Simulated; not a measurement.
# Simulated STM of W(110)-(2x1)-F, longbridge site, part 2 of 2

Aim: Tersoff-Hamann images and vacuum spectra of W(110)-(2x1)-F, longbridge site.

Plane-wave DFT, PBE-D3(BJ), built-in PAW (the session's first sound run).

So far. Step 2 (Relaxation): The work function of the upper face is 5.00 eV.

**3. Images and spectra (continued)**

Band density in the ca plane at fractional y = 0.000, with atoms of W and F within 0.2 Å of it.

Ten steps, logarithmic in the rise over the least value, from '0' (0.00 Å⁻³) to '9' (0.25 Å⁻³), each cell a mean:
```
77886421233456565445542798520000000000000000
77875432233345654445653254210000000000000000
67654333332234553335665321100000000000000000
66543334432234443234666431100000000000000000
66654333333234543224565432100000000000000000
67775322333345654333455432100000000000000000
77886421233455555433444432100000000000000000
77777421233455555433444432100000000000000000
67886422233455655433455432100000000000000000
67764333333335553323555432100000000000000000
66643334432234443224666432100000000000000000
66643334432234543335665421100000000000000000
67765433333335654345664233210000000000000000
77886432233456665445552576410000000000000000
77777521233466566545532898520000000000000000
```
Columns run along c (16.0 Å, from fractional 0.31 to 0.95 of the cell), rows up along a (5.5 Å). Atoms in or near the plane, at fractional coordinates: W at (0.34, 0.00), W at (0.34, 0.50), W at (0.51, 0.00), W at (0.51, 0.50), F at (0.66, 0.00).

Band density in the ca plane at fractional y = 0.000, with atoms of W and F within 0.2 Å of it.

Values in Å⁻³, 8 rows by 16 columns, each cell a mean:
```
0.18 0.15 0.02 0.02 0.06 0.08 0.05 0.04 0.06 0.05 0.00 0.00 0.00 0.00 0.00 0.00
0.13 0.05 0.03 0.03 0.03 0.05 0.03 0.07 0.03 0.00 0.00 0.00 0.00 0.00 0.00 0.00
0.14 0.07 0.03 0.03 0.03 0.06 0.02 0.06 0.04 0.01 0.00 0.00 0.00 0.00 0.00 0.00
0.17 0.15 0.02 0.02 0.07 0.08 0.03 0.03 0.04 0.01 0.00 0.00 0.00 0.00 0.00 0.00
0.18 0.14 0.02 0.02 0.06 0.08 0.03 0.04 0.04 0.01 0.00 0.00 0.00 0.00 0.00 0.00
0.13 0.05 0.03 0.03 0.03 0.05 0.02 0.07 0.04 0.01 0.00 0.00 0.00 0.00 0.00 0.00
0.14 0.08 0.03 0.03 0.03 0.06 0.03 0.07 0.02 0.01 0.00 0.00 0.00 0.00 0.00 0.00
0.18 0.15 0.02 0.02 0.07 0.09 0.05 0.03 0.10 0.08 0.00 0.00 0.00 0.00 0.00 0.00
```
Columns run along c (16.0 Å, from fractional 0.31 to 0.95 of the cell), rows up along a (5.5 Å). Atoms in or near the plane, at fractional coordinates: W at (0.34, 0.00), W at (0.34, 0.50), W at (0.51, 0.00), W at (0.51, 0.50), F at (0.66, 0.00).

By hand: a state at energy E under a flat barrier decays with κ = 0.512 √(barrier in eV) Å⁻¹. For the window at +0.2 V the mean barrier is 5.00 − (+0.10) = 4.90 eV, so κ = 1.13 Å⁻¹ for states at the zone centre; the fit gives 1.29 Å⁻¹. It is larger, as for states with momentum along the surface, which decay faster.

Over the biases and setpoints the corrugation runs from 0.021 to 0.38 Å.

**4. The same run with other settings**

A run with a changed input: it repeats the earlier run that gave the images with kpoints.mp_grid.grid from [12, 24, 1] to [3, 6, 1]; its output block differs too.

File input.yaml:

```yaml
crystal:
  lattice:
    - [5.4732805519, 0.0, 0.0]
    - [0.9122134253, 2.5801291957, 0.0]
    - [0.0, 0.0, 25.2818348288]
  atoms:
    - { symbol: W, position: [0.0, 0.0, 0.336209775] }
    - { symbol: W, position: [0.5, 0.0, 0.336209775] }
    - { symbol: W, position: [0.25, 0.5, 0.4245917079] }
    - { symbol: W, position: [0.75, 0.5, 0.4245917079] }
    - { symbol: W, position: [0.0, 0.0, 0.5140177938] }
    - { symbol: W, position: [0.5, 0.0, 0.5126635339] }
    - { symbol: W, position: [0.2630543227, 0.5210078985, 0.6002001035] }
    - { symbol: W, position: [0.7369456773, 0.4789921015, 0.6002001035] }
    - { symbol: F, position: [0.0, 0.0, 0.6616640358] }
kpoints:
  mp_grid: { grid: [3, 6, 1] }
hamiltonian:
  xc: pbe
  dispersion: d3bj
scf:
  occupations: { method: fermi_dirac, width: 0.05 }
  convergence: { dr2_threshold: 1.0e-09 }
  n_extra_bands: 20
efield:
  axis: 3
  dipole_correction: true
  ramp_position: 0.97
  ramp_width: 0.06
output:
  band_densities: [{ e_range: [-0.7, 0] }, { e_range: [0, 0.7] }]
  write_potential: true
  write_density: true
  volumetric_format: npy
basis:
  ecutwfc: "600 eV"
```

Launch:

```
dft run input.yaml --threads 4 --pin off --max-ram 6144MiB --backend cpu --events-out ev --progress --plain --runs-dir out
```

Run time: 8.1 s. Hardware: 4 threads of Intel Xeon 6975P-C (Granite Rapids), shared host; peak memory 1.5 GiB; 31 s of CPU time.

| quantity | this run | earlier run | difference |
| --- | --- | --- | --- |
| work function, upper face (eV) | 4.988 | 5.002 | -0.014 |
| work function, lower face (eV) | 4.928 | 4.923 | 0.0047 |
| dipole along the normal (e·Å) | -0.004692 | -0.006164 | 0.0015 |
| decay constant at -0.7 V (Å⁻¹) | 1.255 | 1.275 | -0.020 |
| corrugation at -0.7 V, setpoint from 2.5 Å (Å) | 0.2979 | 0.2784 | 0.019 |
| decay constant at +0.7 V (Å⁻¹) | 1.177 | 1.204 | -0.026 |
| corrugation at +0.7 V, setpoint from 2.5 Å (Å) | 0.2185 | 0.2327 | -0.014 |

What moves beyond 0.01 in its unit (for the dipole 0.5 % and 5e-5 e·Å, for corrugations under 0.1 Å a tenth of their size): dipole along the normal (+0.00147 e·Å), decay constant at +0.7 V (-0.0265 Å⁻¹), decay constant at -0.7 V (-0.0196 Å⁻¹), corrugation at -0.7 V, setpoint from 2.5 Å (+0.0195 Å) and corrugation at +0.7 V, setpoint from 2.5 Å (-0.0142 Å), among others.

The change shows in the results, which are not taken further.

**5. Results**

| Property | Result |
| --- | --- |
| work function | 5.00 eV |
| filled states, sample bias -0.2 V, setpoint the mean density at 2.5 Å | corrugation 0.38 Å, highest over F |
| filled states, sample bias -0.2 V, setpoint the mean density at 4 Å | corrugation 0.10 Å, highest over F |
| filled states, sample bias -0.7 V, setpoint the mean density at 2.5 Å | corrugation 0.28 Å, highest 1.2 Å off the nearest upper atom (W) |
| filled states, sample bias -0.7 V, setpoint the mean density at 4 Å | corrugation 0.17 Å, highest 1.3 Å off the nearest upper atom (W) |
| filled states, sample bias -1.5 V, setpoint the mean density at 2.5 Å | corrugation 0.29 Å, highest 1.2 Å off the nearest upper atom (W) |
| filled states, sample bias -1.5 V, setpoint the mean density at 4 Å | corrugation 0.19 Å, highest 1.3 Å off the nearest upper atom (W) |
| empty states, sample bias +0.2 V, setpoint the mean density at 2.5 Å | corrugation 0.38 Å, highest over F |
| empty states, sample bias +0.2 V, setpoint the mean density at 4 Å | corrugation 0.11 Å, highest over F |
| empty states, sample bias +0.7 V, setpoint the mean density at 2.5 Å | corrugation 0.23 Å, highest over F |
| empty states, sample bias +0.7 V, setpoint the mean density at 4 Å | corrugation 0.069 Å, highest 1.6 Å off the nearest upper atom (W) |
| empty states, sample bias +1.5 V, setpoint the mean density at 2.5 Å | corrugation 0.12 Å, highest over F |
| empty states, sample bias +1.5 V, setpoint the mean density at 4 Å | corrugation 0.021 Å, highest over F |

What this shows: The bright spots lie over F or, by bias and height, over a site between the upper atoms in the filled states and over F or, by bias and height, over a site between the upper atoms in the empty states, with corrugations from 0.021 to 0.38 Å. Between 3 and 5 Å the density falls as exp(−2κz) with κ from 1.11 to 1.30 Å⁻¹, so the current drops by a factor of 9.2 to 13 per ångström. The Tersoff-Hamann model takes an s-wave tip and leaves out forces between tip and sample. Images nearer than 3 Å are at the edge of what it can describe. The in-plane cell was held at the value typed in, not relaxed. Spin-orbit coupling is left out, which matters for the bands of elements this heavy.

[Logs are printed without paths, hosts, clocks, repeated set-up lines and the standing remarks that a program may print on its own settings, such as how far it seeks lower states.]

[Hosts, paths, dates, database ids (printed as entryN), source tags and the programs' standing remarks are cut or masked in the printed files.]
